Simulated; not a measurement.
**Thickness series of a Hf/Li2O/Hf junction**

How fast does the current through Hf/Li2O/Hf fall with each added layer? Both electrodes are Hf hcp(0001); the barrier is Li2O fluorite(111) (whole trilayers). In the first transport cell, after relaxation, the nearest pair of electrode and barrier is Hf–Li at 3.46 Å, at a slant, at the lower face and Hf–Li at 3.69 Å, at a slant, at the upper one. All share a net of side 3.2 Å, which strains the lower electrode by +0.0 % and the barrier by -2.3 %, against typed lattice constants near PBE's. The first steps treat the bulk electrodes alone.

Program: an electronic-structure code. Level of theory: PBE DFT, plane waves, PAW files, in the first sound run; inputs show where later runs differ. Results are calculated unless marked as measured.

### Step 1. The structure

Symmetry: P6_3/mmc, No. 194, hexagonal system. Conventional cell: a = 3.200 Å, b = 3.200 Å, c = 5.050 Å, α = 90.00°, β = 90.00°, γ = 120.00°. Hf has 12 Hf at 3.13 to 3.20 Å nearest.

### Step 2. Layer spacing of the electrode

The electrode is held to the junction's net and relaxed along the normal; its spacing is used for the ideal lead layers.

The input, input.yaml:

```yaml
crystal:
  lattice:
    - [3.2, 0.0, 0.0]
    - [-1.6, 2.7712812921, 0.0]
    - [0.0, 0.0, 5.05]
  atoms:
    - { symbol: Hf, position: [0.0, 0.0, 0.0] }
    - { symbol: Hf, position: [0.3333333333, 0.6666666667, 0.5] }
kpoints:
  mp_grid: { grid: [12, 12, 6] }
scf:
  occupations: { method: fermi_dirac, width: 0.1 }
  max_iter: 150
hamiltonian:
  xc: pbe
relax:
  f_tol: 0.01
  max_steps: 40
  cell: { fix: [a, b, angles] }
```

Launch:

```
$ dft run input.yaml --threads 4 --pin off --max-ram 10240MiB --backend cpu --events-out ev --progress --plain --runs-dir out
```

Numbers of over 12 decimals in the logs are rounded to 6 here.

What it wrote:

```text
Engine: dft, aarch64-unknown-linux-gnu
Pseudopotentials: kind: paw
Pseudopotential: Hf, paw, valence charge 26, recommended cutoff 420 eV (normal), Hf.paw
Functional definition: PBE
  parameter kappa = 0.804
  parameter beta = 0.066725
  exchange = pbe_x(kappa = kappa, mu = beta*pi^2/3)
  correlation = pbe_c(beta = beta)
Crystal: 2 atoms, lattice volume = 44.784 Å³
Basis set: ecut = 420 eV, 881 PW (Γ), exchange–correlation on 48×48×72 points (8 copies of the dense FFT grid, shifted against one another)
Bands: 32, of which v1, the nominal top of the filled ones, is band 26 counted from 1 (25 counted from 0)
Symmetry: 24 space group operations
Space group: P63/mmc (ITA 194), of the structure as read, at distance tolerance 3.6e-5 Å
k-points: 76 of 864
Non-local potential: Hf, projectors of the file, l = 0: 3, l = 1: 2, l = 2: 2, l = 3: 3
PAW form: soft (Blöchl's): semilocal exchange-correlation on the pseudo side does not see the compensation charge
PAW one-centre angular grid: Hf, 590 points (default); XC on 64 Gauss nodes
Initial density: superposition of atomic densities (neutral atoms: chi_scale 0, normalization atom), corrected by the library's trained network
Initial wavefunctions: pseudopotential atomic-orbital guess
Functional: x = pbe(κ = 0.804, μ = 0.219515), c = pbe(β = 0.066725)
SCF iter   1: F=—  HF=-31442.749133 eV  |F-HF|=—  |Δ(HF+E_count)|=         —  Δρ=2.87e-3  dr2=1.78e-3  ethr=1.77e-3  ⟨swp⟩=4.4  Hψ=7972  notcnv=0
preconditioner: auto → Kerker (q_TF=auto, 2.797 Å⁻¹)  [metal: Δε(μ)=0.018 eV  Ē_g=17.571 eV  σ=0.100 eV  W_gap=0.04  n_scr=22 (ndim 8)  ℏωp=38.4 eV  f_vac=0.000  D(μ)=1.67/eV (n_scr^D=22)]
SCF iter   2: F=—  HF=-31442.749448 eV  |F-HF|=—  |Δ(HF+E_count)|=   3.15e-4  Δρ=1.81e-3  dr2=7.81e-4  ethr=3.42e-6  ⟨swp⟩=2.5  Hψ=4708  notcnv=0
SCF iter   3: F=—  HF=-31442.749669 eV  |F-HF|=—  |Δ(HF+E_count)|=   2.21e-4  Δρ=2.84e-4  dr2=3.23e-5  ethr=1.50e-6  ⟨swp⟩=3.0  Hψ=4403  notcnv=0
SCF iter   4: F=—  HF=-31442.749681 eV  |F-HF|=—  |Δ(HF+E_count)|=   1.18e-5  Δρ=1.54e-4  dr2=5.83e-6  ethr=6.21e-8  ⟨swp⟩=2.0  Hψ=4426  notcnv=0
SCF iter   5: F=—  HF=-31442.749679 eV  |F-HF|=—  |Δ(HF+E_count)|=   1.84e-6  Δρ=5.31e-5  dr2=6.90e-7  ethr=1.12e-8  ⟨swp⟩=2.1  Hψ=3829  notcnv=0
SCF iter   6: F=-31442.749679 eV  HF=-31442.749679 eV  |F-HF|=1.10e-8  |Δ(HF+E_count)|=   4.38e-7  Δρ=1.28e-5  dr2=3.77e-8  ethr=1.92e-10  ⟨swp⟩=5.3  Hψ=10578  notcnv=0
SCF 1 converged in 6 iterations: F = -31442.749679 eV  dr2 = 3.77e-8
  greatest PAW one-centre occupation: 0.998 electrons in one spin orbital (limit 2), on the Hf atom at site 1 (counted from 0), in its partial waves of l = 0
relax step   1: F+E_penalty+E_count = -31442.74967924 eV  Δ(F+E_penalty+E_count) = +0.000e0 eV  max|allowed force component| = 9.252e-17 eV/Å  Δτ_max = 0.0000 Å  P = +0.786 GPa  Ω = 44.784 Å³  fix = [a, b, alpha, beta, gamma]  reactions: a +0.630, b +0.630 GPa  (6 SCF iters, dr2 threshold 1.00e-7 eV, accepted)
Crystal: 2 atoms, lattice volume = 45.238 Å³
Initial density: handed on by an earlier stage of this run
Initial wavefunctions: those handed on with the density
iter 1 solved again at ethr=5.20e-8 eV; its pass at ethr=3.10e-3 eV (dr2=2.70e-5 eV) is discarded
SCF iter   1: F=—  HF=-31442.749828 eV  |F-HF|=—  |Δ(HF+E_count)|=         —  Δρ=4.53e-4  dr2=4.17e-5  ethr=5.20e-8  ⟨swp⟩=3.0  Hψ=13024  notcnv=0
preconditioner: auto → Kerker (q_TF=auto, 2.792 Å⁻¹)  [metal: Δε(μ)=0.026 eV  Ē_g=17.573 eV  σ=0.100 eV  W_gap=0.07  n_scr=22 (ndim 8)  ℏωp=38.2 eV  f_vac=0.000  D(μ)=1.68/eV (n_scr^D=22)]
SCF iter   2: F=—  HF=-31442.749853 eV  |F-HF|=—  |Δ(HF+E_count)|=   2.49e-5  Δρ=2.52e-4  dr2=1.63e-5  ethr=5.20e-8  ⟨swp⟩=2.0  Hψ=4368  notcnv=0
SCF iter   3: F=—  HF=-31442.749853 eV  |F-HF|=—  |Δ(HF+E_count)|=   7.51e-8  Δρ=9.55e-5  dr2=3.56e-6  ethr=3.13e-8  ⟨swp⟩=2.0  Hψ=3616  notcnv=0
SCF iter   4: F=—  HF=-31442.749852 eV  |F-HF|=—  |Δ(HF+E_count)|=   1.29e-6  Δρ=4.03e-5  dr2=5.27e-7  ethr=6.84e-9  ⟨swp⟩=2.0  Hψ=4415  notcnv=0
SCF iter   5: F=-31442.749851 eV  HF=-31442.749851 eV  |F-HF|=2.09e-8  |Δ(HF+E_count)|=   2.31e-7  Δρ=6.72e-6  dr2=1.98e-8  ethr=3.85e-10  ⟨swp⟩=4.6  Hψ=9302  notcnv=0
SCF 2 converged in 5 iterations: F = -31442.749851 eV  dr2 = 1.98e-8
relax step   2: F+E_penalty+E_count = -31442.74985133 eV  Δ(F+E_penalty+E_count) = -1.721e-4 eV  max|allowed force component| = 3.024e-16 eV/Å  Δτ_max = 0.0000 Å  P = -0.328 GPa  Ω = 45.238 Å³  energy of the carried Pulay correction = -1.263e-4 eV  fix = [a, b, alpha, beta, gamma]  reactions: a -0.056, b -0.056 GPa  (5 SCF iters, dr2 threshold 2.00e-7 eV, accepted)
Crystal: 2 atoms, lattice volume = 45.037 Å³
iter 1 solved again at ethr=7.84e-9 eV; its pass at ethr=3.10e-3 eV (dr2=4.08e-6 eV) is discarded
SCF iter   1: F=—  HF=-31442.750436 eV  |F-HF|=—  |Δ(HF+E_count)|=         —  Δρ=2.01e-4  dr2=8.14e-6  ethr=7.84e-9  ⟨swp⟩=3.1  Hψ=12939  notcnv=0
preconditioner: auto → Kerker (q_TF=auto, 2.794 Å⁻¹)  [metal: Δε(μ)=0.005 eV  Ē_g=17.571 eV  σ=0.100 eV  W_gap=0.01  n_scr=22 (ndim 8)  ℏωp=38.3 eV  f_vac=0.000  D(μ)=1.68/eV (n_scr^D=22)]
SCF iter   2: F=—  HF=-31442.750464 eV  |F-HF|=—  |Δ(HF+E_count)|=   2.85e-5  Δρ=1.13e-4  dr2=3.21e-6  ethr=7.84e-9  ⟨swp⟩=2.0  Hψ=4403  notcnv=0
SCF iter   3: F=—  HF=-31442.750465 eV  |F-HF|=—  |Δ(HF+E_count)|=   1.00e-7  Δρ=4.41e-5  dr2=7.31e-7  ethr=6.17e-9  ⟨swp⟩=2.0  Hψ=3580  notcnv=0
SCF iter   4: F=-31442.750464 eV  HF=-31442.750464 eV  |F-HF|=7.20e-8  |Δ(HF+E_count)|=   2.14e-7  Δρ=1.82e-5  dr2=1.01e-7  ethr=3.85e-10  ⟨swp⟩=3.3  Hψ=10914  notcnv=0
SCF 3 converged in 4 iterations: F = -31442.750464 eV  dr2 = 1.01e-7
relax step   3: F+E_penalty+E_count = -31442.75046423 eV  Δ(F+E_penalty+E_count) = -6.129e-4 eV  max|allowed force component| = 3.140e-16 eV/Å  Δτ_max = 0.0000 Å  P = +0.157 GPa  Ω = 45.037 Å³  energy of the carried Pulay correction = -7.058e-5 eV  fix = [a, b, alpha, beta, gamma]  reactions: a +0.242, b +0.242 GPa  (4 SCF iters, dr2 threshold 2.00e-7 eV, accepted)
Initial wavefunctions: pseudopotential atomic-orbital guess (no wavefunctions were taken with the density)
iter 1 solved again at ethr=3.30e-9 eV; its pass at ethr=3.10e-3 eV (dr2=1.72e-6 eV) is discarded
SCF iter   1: F=—  HF=-31442.750504 eV  |F-HF|=—  |Δ(HF+E_count)|=         —  Δρ=1.98e-5  dr2=1.04e-7  ethr=3.30e-9  ⟨swp⟩=4.1  Hψ=16651  notcnv=0
preconditioner: auto → Kerker (q_TF=auto, 2.794 Å⁻¹)  [metal: Δε(μ)=0.005 eV  Ē_g=17.574 eV  σ=0.100 eV  W_gap=0.01  n_scr=22 (ndim 8)  ℏωp=38.3 eV  f_vac=0.000  D(μ)=1.68/eV (n_scr^D=22)]
SCF iter   2: F=—  HF=-31442.750534 eV  |F-HF|=—  |Δ(HF+E_count)|=   2.99e-5  Δρ=1.29e-5  dr2=5.53e-8  ethr=1.99e-10  ⟨swp⟩=2.1  Hψ=3772  notcnv=0
SCF iter   3: F=—  HF=-31442.750534 eV  |F-HF|=—  |Δ(HF+E_count)|=   9.21e-9  Δρ=4.68e-6  dr2=9.92e-9  ethr=1.06e-10  ⟨swp⟩=2.0  Hψ=4414  notcnv=0
SCF iter   4: F=—  HF=-31442.750534 eV  |F-HF|=—  |Δ(HF+E_count)|=   1.68e-9  Δρ=1.97e-6  dr2=1.82e-9  ethr=1.91e-11  ⟨swp⟩=2.0  Hψ=4404  notcnv=0
SCF iter   5: F=—  HF=-31442.750534 eV  |F-HF|=—  |Δ(HF+E_count)|=  3.67e-10  Δρ=4.01e-7  dr2=1.03e-10  ethr=3.51e-12  ⟨swp⟩=2.1  Hψ=3846  notcnv=0
SCF iter   6: F=-31442.750534 eV  HF=-31442.750534 eV  |F-HF|=7.28e-12  |Δ(HF+E_count)|=  1.46e-11  Δρ=1.01e-7  dr2=5.14e-12  ethr=1.00e-12  ⟨swp⟩=6.6  Hψ=12253  notcnv=0
SCF 4 converged in 6 iterations: F = -31442.750534 eV  dr2 = 5.14e-12
relax step   4: F+E_penalty+E_count = -31442.75053402 eV  Δ(F+E_penalty+E_count) = -6.979e-5 eV  max|allowed force component| = 3.140e-16 eV/Å  Δτ_max = 0.0000 Å  P = +0.158 GPa  Ω = 45.037 Å³  fix = [a, b, alpha, beta, gamma]  reactions: a +0.242, b +0.242 GPa  stress off target by 1.15e-2 GPa on what of the cell is left free  SCF on the basis re-selected at this cell (its energy is not comparable with the rows above)  (6 SCF iters)
basis re-selected at this cell: Δ(F+E_penalty+E_count) = -6.979e-5 eV, ΔP = +0.000 GPa vs the last step (what re-selecting the basis moved, of the pressure what is left beyond the Pulay correction that the steps carried, after the strain that the cell walked since its last selection, with what the two solves' SCF thresholds leave and, on support functions, any second-order correction that the steps lacked; it is no m [...]
SCF converged after 6 iterations
Free energy (F): -31442.750534 eV
Harris-Foulkes:  -31442.750534 eV  (|F-HF|=7.28e-12)
Internal energy: -31442.693174 eV  (E = F + TS)
E sigma→0 (E₀):  -31442.721854 eV
Entropy (-TS):   -0.057360 eV (-28.680 meV/atom)
Fermi energy:    19.748150 eV
--- Per-component energies (eV) ---
  E_band       = 64.522439
  E_kinetic    = 848.030164
  E_local      = -10177.103740  (includes V_loc(G=0)·N_el)
  E_nonlocal   = -2488.740520
  E_hartree    = 4785.324375
  E_xc         = -600.155202
  E_vxc        = -532.288774  (∫ρ·V_xc dr)
  E_paw        = -13855.542148  (= ΣΔE_a)
  E_vpaw       = 2843.976459  (= ΣTr[D̂ρ^β])
  E_aug_tail   = -0.000002  (compensation charges beyond the density's cutoff)
  E_ewald      = -9954.506100
  E_smearing   = -0.057360  (= −TS)
  E_closure    = -0.000000  (closes the sum)
  Σ components = -31442.750534   (vs F -31442.750534, Δ=0.00e0)
--- Forces (eV/Å), atoms counted from 1 ---
  atom   1  Hf     0.00000000     0.00000000    -0.00000000
  atom   2  Hf     0.00000000    -0.00000000     0.00000000
  max |Σ_I F_I| component: 5.55e-17 eV/Å
--- Stress (GPa, compression-positive) ---
        0.242499       0.000000       0.000000
        0.000000       0.242499       0.000000
        0.000000       0.000000      -0.011534
  P = ⅓ Tr σ = 0.1578 GPa (1.578 kbar)
--- Relaxed structure (3 steps of the walk, 3 accepted, 1 SCFs on fresh bases) ---
  F+E_penalty+E_count = -31442.75053402 eV   max|allowed force component| = 3.140e-16 eV/Å   (the final SCF, on the basis selected at the relaxed cell)
  cell:  # Å, volume = 45.0373 Å³
    - [3.200000, 0, 0]
    - [-1.600000, 2.771281, 0]
    - [0, 0, 5.078579]
  atoms:
    - { symbol: Hf, position: [9.251858539620026e-18, -5.0885221963063406e-17, 0] }
    - { symbol: Hf, position: [0.333333, 0.666667, 0.500000] }
```

Wall time 6.2 s (4 threads of Arm Neoverse V1, shared host); peak memory 0.48 GiB; 20 s of CPU time.

Step by step:

```csv
step,energy less that of the first step (eV),largest force component (eV/Å),pressure (GPa),volume (Å³)
1,0.0000,0.0000,0.79,44.78
2,-0.0002,0.0000,-0.33,45.24
3,-0.0008,0.0000,0.16,45.04
4*,-0.0009,0.0000,0.16,45.04
```

Relaxation steps marked * repeat the geometry before them on a plane-wave basis chosen anew for their cell, so energy and pressure can jump there.

Forces are held to the 24 operations that the run works with; a distortion that breaks them can't arise in this run.

```csv
"conventional cell, symmetrised",before,after,change
a (Å),3.200,3.200,-0.0 %
b (Å),3.200,3.200,-0.0 %
c (Å),5.050,5.079,+0.6 %
volume (Å³/atom),22.39,22.52,+0.6 %
```

Final coordinates:

```cif
data_structure
_symmetry_space_group_name_H-M 'P 1'
_symmetry_Int_Tables_number 1
_cell_length_a 3.2000
_cell_length_b 3.2000
_cell_length_c 5.0786
_cell_angle_alpha 90.000
_cell_angle_beta 90.000
_cell_angle_gamma 120.000
_cell_volume 45.04
loop_
_atom_site_label
_atom_site_type_symbol
_atom_site_fract_x
_atom_site_fract_y
_atom_site_fract_z
_atom_site_occupancy
Hf1 Hf 0.00000 0.00000 0.00000 1
Hf2 Hf 0.33333 0.66667 0.50000 1
```

This step gave:

* free energy: -31442.7505 eV
* Fermi energy: 19.75 eV
* pressure: 0.1578 GPa

(Continued in part 2 of 6.)

[Logs are printed without paths, hosts, clocks, repeated set-up lines and the standing remarks that a program may print on its own settings, such as how far it seeks lower states.]

[Hosts, paths, dates, database ids (printed as entryN), source tags and the programs' standing remarks are cut or masked in the printed files.]
